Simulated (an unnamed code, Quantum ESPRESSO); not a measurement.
# Screening and band shifts of honeycomb BeS, 1 layer, part 6 of 6

How does honeycomb BeS, 1 layer respond to a gate-like field without added charge?

Quantum ESPRESSO 7.5; plane-wave DFT, PBE, GBRV ultrasoft pseudopotentials; geometry and cross-check by the unnamed code with PAW datasets.

So far. Step 14 (Valence density): The density integrates to 10.000 electrons, as the 10 of the input ask. Step 19 (The same in the unnamed code: field 0.1 V/Å): At 0.1 V/Å the unnamed code's dipole is 0.0143 e Å against 0.0143 from pw.x.

**22. SCF with pw.x, with nosym = True**

A sensitivity test on the input.

Level of this step: plane-wave DFT, PBE, GBRV ultrasoft pseudopotentials (Quantum ESPRESSO 7.5).

f1.w0.in

```
&control
  prefix = 'f1.w0'
  outdir = './out'
  pseudo_dir = './pseudo'
  calculation = 'scf'
  tprnfor = .true.
  tefield = .true.
  dipfield = .true.
/
&system
  ibrav = 0
  nat = 2
  ntyp = 2
  ecutwfc = 40
  ecutrho = 200
  occupations = 'smearing'
  smearing = 'fd'
  degauss = 0.004
  edir = 3
  emaxpos = 0.97
  eopreg = 0.04
  eamp = 0.00194469
  nosym = .true.
/
&electrons
  conv_thr = 1e-09
  mixing_beta = 0.4
  electron_maxstep = 120
  mixing_mode = 'plain'
/
ATOMIC_SPECIES
  S   32.0600  s_pbe_v1.4.uspp.F.UPF
  Be  9.0122  be_pbe_v1.4.uspp.F.UPF
CELL_PARAMETERS angstrom
  3.45435364144082 -0.00000000000000 -0.00000000000000
  -1.72717682072041 2.99155800714304 -0.00000000000000
  -0.00000000000000 -0.00000000000000 17.00000000000000
ATOMIC_POSITIONS crystal
  S   0.666666666667 0.333333333333 0.500000187071
  Be  0.333333333333 0.666666666667 0.499999812929
K_POINTS automatic
  12 12 1 0 0 0
```

Started as:

```bash
> OMP_NUM_THREADS=1 mpirun -n 2 pw.x -nk 2 -in f1.w0.in > f1.w0.out
```

Log:

```text
[banner, memory and clock lines left out]
Program PWSCF v.7.5 starts
[citation notice left out]

[...]
bravais-lattice index     =            0
     lattice parameter (alat)  =       6.5278  a.u.
     unit-cell volume          =    1185.5224 (a.u.)^3
     number of atoms/cell      =            2
     number of atomic types    =            2
     number of electrons       =        10.00
     number of Kohn-Sham states=            9
     kinetic-energy cutoff     =      40.0000  Ry
     charge density cutoff     =     200.0000  Ry
     scf convergence threshold =      1.0E-09
     mixing beta               =       0.4000
     number of iterations used =            8  plain     mixing
     Exchange-correlation=  SLA  PW   PBX  PBC
                           (   1   4   3   4   0   0   0)

[...]
PseudoPot. # 1 for S  read from file:
     ./pseudo/s_pbe_v1.4.uspp.F.UPF
     Pseudo is Ultrasoft + core correction, Zval =  6.0
     Generated by new atomic code, or converted to UPF format
     Using radial grid of  907 points,  6 beta functions with:
                l(1) =   0
                l(2) =   0
                l(3) =   1
                l(4) =   1
                l(5) =   2
                l(6) =   2
     Q(r) pseudized with  8 coefficients,  rinner =    1.300   1.300   1.300
                                                       1.300   1.300

     PseudoPot. # 2 for Be read from file:
     ./pseudo/be_pbe_v1.4.uspp.F.UPF
     Pseudo is Ultrasoft, Zval =  4.0
     Generated by new atomic code, or converted to UPF format
     Using radial grid of  769 points,  6 beta functions with:
                l(1) =   0
                l(2) =   0
                l(3) =   0
                l(4) =   1
                l(5) =   1
                l(6) =   2
     Q(r) pseudized with 10 coefficients,  rinner =    1.000   1.000   1.000
                                                       1.000   1.000

     atomic species   valence    mass     pseudopotential
     S                 6.00    32.06000     S ( 1.00)
     Be                4.00     9.01220     Be( 1.00)

     No symmetry found

[...]
number of k points=    74  Fermi-Dirac smearing, width (Ry)=  0.0040
[...]
Dense  grid:    56635 G-vectors     FFT dimensions: (  30,  30, 150)

     Smooth grid:    40515 G-vectors     FFT dimensions: (  27,  27, 135)

     Initial potential from superposition of free atoms

     starting charge       9.9998, renormalised to      10.0000

     negative rho (up, down):  8.600E-05 0.000E+00

     Adding external electric field

     Computed dipole along edir(3) :
        Dipole               -0.0000 Ry au,         -0.0000 Debye
        Dipole field         -0.0000 Ry au,

        E field amplitude [Ha a.u.]:  1.9447E-03
        Potential amp.        0.1199 Ry
        Total length         30.8403 bohr

     Starting wfcs are    9 randomized atomic wfcs

     Self-consistent Calculation

     iteration #  1     ecut=    40.00 Ry     beta= 0.40
     Davidson diagonalization with overlap
     ethr =  1.00E-02,  avg # of iterations =  5.8

     Threshold (ethr) on eigenvalues was too large:
     Diagonalizing with lowered threshold

     Davidson diagonalization with overlap
     ethr =  7.64E-04,  avg # of iterations =  1.4

     negative rho (up, down):  8.024E-05 0.000E+00

     Adding external electric field

     Computed dipole along edir(3) :
        Dipole                0.0272 Ry au,          0.0690 Debye
        Dipole field          0.0003 Ry au,

        E field amplitude [Ha a.u.]:  1.9447E-03
        Potential amp.        0.1022 Ry
        Total length         30.8403 bohr

     total energy              =     -52.46823002 Ry
     estimated scf accuracy    <       0.07855313 Ry

     iteration #  2     ecut=    40.00 Ry     beta= 0.40
[...]
negative rho (up, down):  8.186E-05 0.000E+00

[...]
Dipole                0.0232 Ry au,          0.0589 Debye
[...]
E field amplitude [Ha a.u.]:  1.9447E-03
[...]
total energy              =     -52.47033712 Ry
     estimated scf accuracy    <       0.01382891 Ry

     iteration #  3     ecut=    40.00 Ry     beta= 0.40
[...]
negative rho (up, down):  8.384E-05 0.000E+00

[...]
Dipole                0.0292 Ry au,          0.0742 Debye
[...]
E field amplitude [Ha a.u.]:  1.9447E-03
[...]
total energy              =     -52.47140009 Ry
     estimated scf accuracy    <       0.00140001 Ry

     iteration #  4     ecut=    40.00 Ry     beta= 0.40
[...]
c_bands:  1 eigenvalues not converged
     c_bands:  1 eigenvalues not converged
[...]
negative rho (up, down):  8.452E-05 0.000E+00

[...]
Dipole                0.0258 Ry au,          0.0655 Debye
[...]
E field amplitude [Ha a.u.]:  1.9447E-03
[...]
total energy              =     -52.47154096 Ry
     estimated scf accuracy    <       0.00008436 Ry

     iteration #  5     ecut=    40.00 Ry     beta= 0.40
[...]
negative rho (up, down):  8.527E-05 0.000E+00

[...]
Dipole                0.0273 Ry au,          0.0693 Debye
[...]
E field amplitude [Ha a.u.]:  1.9447E-03
[...]
total energy              =     -52.47155470 Ry
     estimated scf accuracy    <       0.00001932 Ry

     iteration #  6     ecut=    40.00 Ry     beta= 0.40
[...]
negative rho (up, down):  8.563E-05 0.000E+00

[...]
Dipole                0.0271 Ry au,          0.0689 Debye
[...]
E field amplitude [Ha a.u.]:  1.9447E-03
[...]
total energy              =     -52.47155760 Ry
     estimated scf accuracy    <       0.00000042 Ry

     iteration #  7     ecut=    40.00 Ry     beta= 0.40
[...]
negative rho (up, down):  8.593E-05 0.000E+00

[...]
Dipole                0.0271 Ry au,          0.0688 Debye
[...]
E field amplitude [Ha a.u.]:  1.9447E-03
[...]
total energy              =     -52.47155796 Ry
     estimated scf accuracy    <       0.00000006 Ry

     iteration #  8     ecut=    40.00 Ry     beta= 0.40
[...]
negative rho (up, down):  8.604E-05 0.000E+00

[...]
Dipole                0.0271 Ry au,          0.0689 Debye
[...]
E field amplitude [Ha a.u.]:  1.9447E-03
[...]
total energy              =     -52.47155796 Ry
     estimated scf accuracy    <       0.00000002 Ry

     iteration #  9     ecut=    40.00 Ry     beta= 0.40
[...]
negative rho (up, down):  8.622E-05 0.000E+00

[...]
Dipole                0.0271 Ry au,          0.0688 Debye
[...]
E field amplitude [Ha a.u.]:  1.9447E-03
[...]
End of self-consistent calculation

          k = 0.0000 0.0000 0.0000 (  5117 PWs)   bands (ev):

  -103.1106 -16.7117  -6.6059  -5.1078  -5.1078   0.4118   1.4871   2.0245
     2.0246

          k = 0.0000 0.0962 0.0000 (  5103 PWs)   bands (ev):

  -103.1105 -16.6566  -6.5236  -5.4654  -5.2354   0.5709   1.5873   1.8997
     2.0266

[...]
the Fermi energy is    -2.8531 ev

!    total energy              =     -52.47155796 Ry
     estimated scf accuracy    <          5.5E-10 Ry
     smearing contrib. (-TS)   =      -0.00000000 Ry
     internal energy E=F+TS    =     -52.47155796 Ry

     The total energy is F=E-TS. E is the sum of the following terms:
     one-electron contribution =    -162.68161262 Ry
     hartree contribution      =      77.46371264 Ry
     xc contribution           =     -13.51153583 Ry
     ewald contribution        =      46.25797538 Ry
     electric field correction =      -0.00009754 Ry

     convergence has been achieved in   9 iterations

     negative rho (up, down):  8.622E-05 0.000E+00

     Forces acting on atoms (cartesian axes, Ry/au):

     atom    1 type  1   force =     0.00000029    0.00000011   -0.00075701
     atom    2 type  2   force =    -0.00000029   -0.00000011    0.00075701

     Total force =     0.001071     Total SCF correction =     0.000030

[...]
```

Beside the run it was changed from:

| quantity | this run | unchanged run | difference |
| --- | --- | --- | --- |
| dipole along the normal (e·Å) | 0.01432 | 0.01432 | 0 |
| free energy (eV) | -713.9119 | -713.9119 | 0 |
| SCF iterations | 9 | 9 |  |

The free energy moves by +0 meV an atom.

This run starts from superposed atoms, the unchanged one from a saved density, so their iteration counts don't compare.

The physical values in this table stay within 0.05 %.

**23. The arithmetic**

α = Δp/E = (0.01432 − (0.00000)) e Å / 0.1 V/Å = 0.1432 e Å²/V; times e/(4πε₀) = 14.40 V Å this is 2.063 Å³. With A = 10.334 Å², 4πα/A = 2.508 Å.

**24. What came out**

* polarisability along the normal, a cell: 2.06 Å³
* sheet polarisability 4πα/A: 2.51 Å
* dipole without a field: 0 e·Å
* Kohn-Sham ionisation potential, upper face: 6.42 eV
* gap along the path at 0 V/Å: 4.48 eV
* gap along the path at 0.2 V/Å: 4.48 eV
* gap along the path at -0.2 V/Å: 4.48 eV

The sheet answers a field with a polarisability of 2.06 Å³ a cell, or 4πα/A = 2.51 Å (PBE, GBRV ultrasoft). In pw.x the dipole follows the field linearly over the range tried. A perfect conductor 2.51 Å thick would screen alike; the outer atoms lie 0.00 Å apart. At 0.1 V/Å the sheet takes 0.251 eV off the potential drop. At 0.2 V/Å the gap along the path is unchanged within 0.01 eV. Quantum ESPRESSO and the unnamed code give 2.063 and 2.065 Å³ for the polarisability (pw.x from 0 and 0.1 V/Å, the unnamed code from ±0.1 V/Å), which agree. The ions stay at their zero-field places, so this is the electrons' response alone. Semilocal gaps are too small, and in strong fields empty levels can belong to the vacuum.

[Logs are printed without paths, hosts, clocks, repeated set-up lines and the standing remarks that a program may print on its own settings, such as how far it seeks lower states.]

[Hosts, paths, dates, database ids (printed as entryN), source tags and the programs' standing remarks are cut or masked in the printed files.]

[Maps of the electrostatic potential energy from the unnamed code leave out the sawtooth potential of an applied field or a dipole correction, so their vacuum need not be flat; planar profiles and work functions include it.]
